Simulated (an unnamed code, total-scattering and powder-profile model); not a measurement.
# What does this PDF say?

The sample is crystalline ZnGaGePb2. Simulated PDF in the usual small-box form: Gaussian pair peaks weighted by bi bj/⟨b⟩² (atomic numbers for X-rays), the baseline −4πρ₀r, resolution damping and a Fourier cut at Qmax. Settings: X-ray weights (bi = Z), Uiso Pb 0.0057, Ge 0.008, Ga 0.0085, Zn 0.0091 Å², Qmax 18 Å⁻¹, Qdamp 0.02 Å⁻¹, Qbroad 0.02 Å⁻¹, δ₂ 1 Å², r up to 15.0 Å.

r (Å), G (Å⁻²) and a bar from the least value:
```
     0.90      -0.44 ########
     1.10      -0.49 ########
     1.20      -0.58 #######
     1.40      -0.61 #######
     1.50      -0.70 #######
     1.70      -0.77 #######
     1.80      -0.80 #######
     2.00      -0.95 ######
     2.20      -1.01 ######
     2.30      -1.03 ######
     2.50      -0.93 ######
     2.60      -1.20 #####
     2.80       1.39 ##############
     3.00       1.24 ##############
     3.10      -0.47 ########
     3.30      -1.39 #####
     3.40       0.25 ##########
     3.60       4.59 #########################
     3.70       3.45 #####################
     3.90      -0.53 ########
     4.10      -1.65 ####
     4.20      -1.94 ###
     4.40      -1.18 #####
     4.50      -0.16 #########
     4.70      -0.23 #########
     4.80      -1.49 ####
     5.00       0.69 ############
     5.20       0.64 ############
     5.30      -0.85 #######
     5.50      -2.19 ##
     5.60      -1.91 ###
     5.80       0.83 ############
     6.00      -0.72 #######
     6.10      -0.60 #######
     6.30       4.73 #########################
     6.40       4.14 #######################
     6.60      -1.86 ###
     6.70      -1.38 #####
     6.90      -0.12 #########
     7.10       1.24 ##############
     7.20       3.06 ####################
     7.40      -0.28 ########
     7.50      -2.28 ##
     7.70      -2.09 ##
     7.90       0.14 ##########
     8.00       2.23 #################
     8.20      -0.18 #########
     8.30      -1.74 ####
     8.50      -1.06 ######
     8.60      -1.26 #####
     8.80       0.77 ############
     9.00      -1.72 ####
     9.10      -2.45 #
     9.30      -0.80 #######
     9.40       1.75 ###############
     9.60       6.16 ##############################
     9.70       2.92 ###################
     9.90      -1.00 ######
    10.10      -1.25 #####
    10.20      -2.36 #
    10.40      -2.81 
    10.50      -1.61 ####
    10.70       1.40 ##############
    10.90      -0.35 ########
    11.00      -0.04 #########
    11.20       1.94 ################
    11.30       2.39 #################
    11.50      -0.17 #########
    11.60      -1.42 #####
    11.80      -1.38 #####
```

Q: Which pairs make the first peaks, at what distances and how many?

| maximum (Å) | G (Å⁻²) | heaviest pairs near it |
| --- | --- | --- |
| 2.89 | 2.3 | Pb–Ge 2.911 Å, 2 per Pb on average; Pb–Ga 2.892 Å, 2 per Pb on average |
| 3.61 | 4.6 | Pb–Pb 3.585 Å, 4 per Pb on average; Pb–Zn 3.543 Å, 2 per Pb on average |

Weights bi bj/⟨b⟩² an atom pair: Pb–Pb 2.55, Pb–Ge 0.99, Pb–Ga 0.96, Pb–Zn 0.93, Ge–Ge 0.39, Ge–Ga 0.38, Ge–Zn 0.36, Ga–Ga 0.36, Ga–Zn 0.35, Zn–Zn 0.34.

Further pairs under 3.3 Å, not among the heaviest above: Ge–Ga 2.426 Å, 1 per Ge.

Some elements scatter nearly alike (Ge and Ga; Ge and Zn; Ga and Zn), so their split among the neighbours comes from the model, not from G(r).

Below the shortest distance G follows −4πρ₀r with ρ₀ = 0.0371 Å⁻³, a slope of -0.466 Å⁻³. The cut at Qmax adds ripples of period 2π/Qmax = 0.35 Å.

The structure:

Space group I4mm (no. 107), a = 5.0695 Å, c = 10.4992 Å.

```
site  atom    x    y       z
  4b    Pb    0  1/2  0.3507
  2a    Ge  1/2  1/2  0.4871
  2a    Ga    0    0  0.2182
  2a    Zn  1/2  1/2  0.1149
```

A made-up structure: cell and coordinates come from a r2SCAN relaxation of a made-up starting structure.

Run time: 2.2 min on 4 threads of Arm Neoverse V2, shared host (unnamed code, cell relaxation, r2SCAN, ZnGaGePb2, 5 atoms, k-mesh 8×8×8, cutoff 500 eV).

[Logs are printed without paths, hosts, clocks, repeated set-up lines and the standing remarks that a program may print on its own settings, such as how far it seeks lower states.]

[A formula made up here can match a known compound.]
